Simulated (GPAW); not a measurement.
## Core-hole calculation of the O K edge in BaTiO3 (Pm-3m)

Aim: the dependence of the O K near-edge features of BaTiO3 (Pm-3m) on volume.

Main program and level: GPAW 26.7.0; X-ray absorption from dipole matrix elements to empty bands, plane-wave PAW LDA.

## 1. The structure

It takes space group Pm-3m (No. 221, cubic). The conventional cell has a = 4.006 Å, b = 4.006 Å, c = 4.006 Å, α = 90.00°, β = 90.00°, γ = 90.00°. Ba has 12 O at 2.83 Å nearest. Nearest to Ti lie 6 O at 2.00 Å. O has 2 Ti at 2.00 Å and 4 Ba at 2.83 Å nearest. Farther neighbours and most contacts between anions are not listed.

As a file:

```
Ba Ti O
1.0
     4.00600    0.00000    0.00000
     0.00000    4.00600    0.00000
     0.00000    0.00000    4.00600
Ba Ti O
1 1 3
Direct
  0.50000 0.50000 0.50000
  0.00000 0.00000 0.00000
  0.00000 0.00000 0.50000
  0.00000 0.50000 0.00000
  0.50000 0.00000 0.00000
```

## 2. Ground state of the crystal

The ground state comes first: it tells whether the system has a gap, which decides how the excited electron is treated.

The input, scf.py:

```python
import numpy as np
from ase import Atoms
from ase.parallel import parprint, paropen
from gpaw import GPAW, PW, FermiDirac, Mixer, MixerDif, setup_paths
from gpaw.test import gen
setup_paths.insert(0, '.')
gen('O', name='nch1s', xcname='LDA', corehole=(1, 0, 0), write_xml=True)
from gpaw.mpi import world
world.barrier()

atoms = Atoms('BaTiO3',
    cell=[[4.006, 0, 0],
     [0, 4.006, 0],
     [0, 0, 4.006]],
    scaled_positions=[[0.5, 0.5, 0.5],
     [0, 0, 0],
     [0, 0, 0.5],
     [0, 0.5, 0],
     [0.5, 0, 0]],
    pbc=True)
atoms.calc = calc = GPAW(legacy_gpaw=True, mode=PW(500), xc='LDA', setups={2: 'nch1s'},
    kpts={'size': (6, 6, 6), 'gamma': True}, occupations=FermiDirac(0.05),
    charge=0, mixer=Mixer(0.1, 5, 50), maxiter=150,
    convergence={'density': 0.0001}, txt='scf.txt')
energy = atoms.get_potential_energy() + calc.get_reference_energy()
ef = calc.get_fermi_level()
out = dict(energy=energy, fermi=ef, forces=atoms.get_forces().tolist())
parprint(f'all-electron energy {energy:.4f} eV, Fermi level {ef:.4f} eV')
ev = np.array([[calc.get_eigenvalues(k, s) for k in range(len(calc.get_ibz_k_points()))] for s in range(calc.get_number_of_spins())])
out['homo'], out['lumo'], out['counts'] = ev[ev < ef].max(), ev[ev > ef].min(), sorted(set((ev < ef).sum((0, 2)).tolist()))
out['filled'] = (ev[:, 0] < ef).sum(1).tolist()
import json
with paropen('out.json', 'w') as f:
    json.dump(out, f)
```

Launch:

```bash
$ OMP_NUM_THREADS=1 mpirun -n 2 gpaw python scf.py
```

Numbers of over 12 decimals in the logs are rounded to 6 here.

The program printed:

```text
Input parameters:
  convergence: {density: 0.0001}
  kpts: {gamma: True,
         size: (6, 6, 6)}
  maxiter: 150
  mixer: {backend: pulay,
          beta: 0.1,
          method: separate,
          nmaxold: 5,
          weight: 50}
  mode: {ecut: 500.0,
         name: pw}
  occupations: {fixmagmom: False,
                name: fermi-dirac,
                width: 0.05}
  setups: {2: nch1s}

Initialize ...

[... PAW data sets ...]

Reference energy: -250365.446817  # eV

Spin-paired calculation

[... convergence settings ...]
Symmetries present (total): 16
  [... symmetry matrices ...]

216 k-points: 6 x 6 x 6 Monkhorst-Pack grid + [1/12,1/12,1/12]
40 k-points in the irreducible part of the Brillouin zone
       k-points in crystal coordinates                weights
   0:     0.00000000    0.00000000    0.00000000          1/216
   1:     0.00000000    0.00000000    0.16666667          2/216
   2:     0.00000000    0.00000000    0.33333333          2/216
   3:     0.00000000    0.00000000    0.50000000          1/216
   4:     0.16666667    0.00000000    0.00000000          4/216
   5:     0.16666667    0.00000000    0.16666667          8/216
   6:     0.16666667    0.00000000    0.33333333          8/216
   7:     0.16666667    0.00000000    0.50000000          4/216
   8:     0.16666667    0.16666667    0.00000000          4/216
   9:     0.16666667    0.16666667    0.16666667          8/216
          ...
  39:     0.50000000    0.50000000    0.50000000          1/216

Wave functions: Plane wave expansion
  Cutoff energy: 500.000 eV
  Number of coefficients (min, max): 1614, 1654
  Pulay-stress correction: 0.000000 eV/Ang^3 (de/decut=0.000000)
  Using FFTW library
  Wavefunction extrapolation:
    Improved wavefunction reuse through dual PAW basis

Occupation numbers: Fermi-Dirac:
  width: 0.0500  # eV

Eigensolver
   Davidson(niter=2)

Densities:
  Coarse grid: 21*21*21 grid
  Fine grid: 42*42*42 grid
  Total Charge: 0.000000

Density mixing:
  Method: separate
  Backend: pulay
  Linear mixing parameter: 0.1
  old densities: 5
  Width of damping distribution: 1.1
  Damping of long wavelength oscillations: 50

[... Hamiltonian set-up ...]
Number of atoms: 5
Number of atomic orbitals: 30
Number of bands in calculation: 28
Number of valence electrons: 40
Bands to converge: occupied

... initialized

Initializing position-dependent things.

Density initialized from atomic densities
Creating initial wave functions:
  28 bands from LCAO basis set

Positions:
   0 Ba     2.003000    2.003000    2.003000    ( 0.0000,  0.0000,  0.0000)
   1 Ti     0.000000    0.000000    0.000000    ( 0.0000,  0.0000,  0.0000)
   2 O      0.000000    0.000000    2.003000    ( 0.0000,  0.0000,  0.0000)
   3 O      0.000000    2.003000    0.000000    ( 0.0000,  0.0000,  0.0000)
   4 O      2.003000    0.000000    0.000000    ( 0.0000,  0.0000,  0.0000)

Unit cell:
           periodic     x           y           z      points  spacing
  1. axis:    yes    4.006000    0.000000    0.000000    21     0.1908
  2. axis:    yes    0.000000    4.006000    0.000000    21     0.1908
  3. axis:    yes    0.000000    0.000000    4.006000    21     0.1908

  Lengths:   4.006000   4.006000   4.006000
  Angles:   90.000000  90.000000  90.000000

Effective grid spacing dv^(1/3) = 0.1908

iter:   1   -47.394657
iter:   2   -44.375972   -0.87  -0.96
iter:   3   -42.510987   -1.03  -1.10
iter:   4   -42.496713   -2.34  -1.45
iter:   5   -42.501840c  -2.09  -1.46
iter:   6   -42.586489   -1.79  -1.82
iter:   7   -42.417167   -2.11  -1.73
iter:   8   -42.390657   -3.45  -2.18
iter:   9   -42.390671   -4.98  -3.13
iter:  10   -42.390734c  -5.45  -3.15
iter:  11   -42.390706c  -5.65  -3.15
iter:  12   -42.390663c  -5.51  -3.21
iter:  13   -42.390621c  -6.48  -3.35
iter:  14   -42.390566c  -5.49  -3.46
iter:  15   -42.390566c  -7.21  -4.19c
iter:  16   -42.390566c  -7.77c -4.34c

Converged after 16 iterations.

Dipole moment: (0.000000, 0.000000, 0.000000) |e|*Ang

Energy contributions relative to reference atoms: (reference = -250365.446817)

Kinetic:        +28.239163
Potential:      -30.636870
External:        +0.000000
XC:             -40.152405
Entropy (-ST):   -0.000000
Local:           +0.159546
SIC:             +0.000000
--------------------------
Free energy:    -42.390566
Extrapolated:   -42.390566

Showing only first 2 kpts
 Kpt  Band  Eigenvalues  Occupancy
  0    18      7.13586    2.00000
  0    19      7.13586    2.00000
  0    20      8.96111    0.00000
  0    21      8.96111    0.00000

  1    18      6.95643    2.00000
  1    19      6.95643    2.00000
  1    20      8.99945    0.00000
  1    21      9.50108    0.00000

Fermi level: 8.12980

Gap: 1.692 eV
Transition (v -> c):
  (s=0, k=39, n=19, [0.50, 0.50, 0.50]) -> (s=0, k=0, n=20, [0.00, 0.00, 0.00])
Direct/indirect transitions are different
Direct gap: 1.825 eV
Transition at: (s=0, k=0, n=19, [0.00, 0.00, 0.00])

Forces in eV/Ang:
  0 Ba   -0.00000   -0.00000    0.00000
  1 Ti    0.00000    0.00000    0.00000
  2 O     0.00000    0.00000    0.00000
  3 O     0.00000    0.00000    0.00000
  4 O     0.00000    0.00000    0.00000
Scalar-relativistic atomic LDA calculation for O (Oxygen, Z=8)
Core hole in 1s state (1s occupation: 2.0)
300 radial gridpoints.
|------------------------------------------------|
|------------------------------------------------|
[... the atom generator's iteration count ...]

Energy contributions:
-------------------------
Kinetic:      +74.266897
XC:            -7.772280
Potential:   -141.018865
-------------------------
Total:        -74.524248

state      eigenvalue         ekin         rmax
-----------------------------------------------
1s^2.0 :   -18.772897    28.821965        0.130
2s^2.0 :    -0.872866     3.204810        0.874
2p^4.0 :    -0.337925     2.553337        0.813
-----------------------------------------------
(units: Bohr and Hartree)

Generating PAW setup
Kinetic energy of the core from tauc = 57.689706
Cutoffs:
rc(s)=1.300
rc(p)=1.130
rc(d)=1.170
rc(vbar)=1.300
rc(comp)=1.260
rc(nct)=1.300

Kinetic energy of the core states: 57.643930
Charge: 0.0
Core electrons: 2.0
Valence electrons: 6.0
Pseudo-core charge: 0.000776
Shape function alpha=6.299
Pseudo-electron charge 5.666261
state    eigenvalue         norm
--------------------------------
2s(2) :    -0.872866     1.079797
*s    :     0.127134
2p(4) :    -0.337925     0.876472
*p    :     0.662075
*d    :     0.000000
--------------------------------

Diagonalizing with gridspacing h=0.050

state   all-electron     PAW
-------------------------------
2s:      -0.872866    -0.873954
2p:      -0.337925    -0.341740
*d:                    0.050276
*f:                    0.077289
-------------------------------
all-electron energy -250407.8374 eV, Fermi level 8.1298 eV
```

Run time: 19 s. Hardware: 2 MPI ranks of Arm Neoverse V2, shared host; peak memory 0.21 GiB; 37 s of CPU time.

The mesh shows a gap of 1.69 eV, so the hole is first treated in a charged cell, without the excited electron.

## 3. Reference energy of the supercell

The photon energy needs a difference of total energies, so the cell and mesh of the coming hole run are first run without a hole.

scf.py: that of step 2 with these lines changed.

```diff
@@ -10,14 +10,19 @@
 
-atoms = Atoms('BaTiO3',
-    cell=[[4.006, 0, 0],
-     [0, 4.006, 0],
-     [0, 0, 4.006]],
-    scaled_positions=[[0.5, 0.5, 0.5],
+atoms = Atoms('Ba2Ti2O6',
+    cell=[[4.006, 0, 4.006],
+     [0, 4.006, 4.006],
+     [0, -4.006, 4.006]],
+    scaled_positions=[[0.5, 0.25, 0.75],
+     [0.5, 0.75, 0.25],
      [0, 0, 0],
-     [0, 0, 0.5],
-     [0, 0.5, 0],
-     [0.5, 0, 0]],
+     [0, 0.5, 0.5],
+     [0, 0.25, 0.25],
+     [0, 0.75, 0.75],
+     [0, 0.25, 0.75],
+     [0, 0.75, 0.25],
+     [0.5, 0.75, 0.75],
+     [0.5, 0.25, 0.25]],
     pbc=True)
-atoms.calc = calc = GPAW(legacy_gpaw=True, mode=PW(500), xc='LDA', setups={2: 'nch1s'},
-    kpts={'size': (6, 6, 6), 'gamma': True}, occupations=FermiDirac(0.05),
+atoms.calc = calc = GPAW(legacy_gpaw=True, mode=PW(500), xc='LDA', setups={4: 'nch1s'},
+    kpts={'size': (5, 5, 5), 'gamma': True}, occupations=FermiDirac(0.02),
     charge=0, mixer=Mixer(0.1, 5, 50), maxiter=150,
```

The program printed:

```text
Input parameters:
  convergence: {density: 0.0001}
  kpts: {gamma: True,
         size: (5, 5, 5)}
  maxiter: 150
  mixer: {backend: pulay,
          beta: 0.1,
          method: separate,
          nmaxold: 5,
          weight: 50}
  mode: {ecut: 500.0,
         name: pw}
  occupations: {fixmagmom: False,
                name: fermi-dirac,
                width: 0.02}
  setups: {4: nch1s}

Initialize ...

[...]
2s(2) :    -0.872866     1.079797
*s    :     0.127134
2p(4) :    -0.337925     0.876472
*p    :     0.662075
*d    :     0.000000
--------------------------------

Diagonalizing with gridspacing h=0.050

state   all-electron     PAW
-------------------------------
2s:      -0.872866    -0.873954
2p:      -0.337925    -0.341740
*d:                    0.050276
*f:                    0.077289
-------------------------------
all-electron energy -500815.6967 eV, Fermi level 8.1202 eV
[key lines of the parts left out:]
Converged after 18 iterations.
Dipole moment: (0.000000, -0.000000, -0.000000) |e|*Ang
Free energy:    -84.803058
Fermi level: 8.12018
```

Wall time 43 s (2 MPI ranks); peak memory 0.28 GiB; 86 s of CPU time.

Reference energy: -500815.697 eV with the cores included.

[end of part 1 of 3]

[Banner, clock and machine lines of the logs are left out without a mark of their own.]

[Logs are printed without paths, hosts, clocks, repeated set-up lines and the standing remarks that a program may print on its own settings, such as how far it seeks lower states.]

[Hosts, paths, dates, database ids (printed as entryN), source tags and the programs' standing remarks are cut or masked in the printed files.]

[Lists of maxima count a maximum above −3 eV only where it reaches 4 % of the highest in the window and stands out from its surroundings by 2 % of it (1.5 % where it reaches 55 %); shoulders and weaker maxima are passed over, and of the rest the first, up to two pre-edge ones and the few strongest are named.]
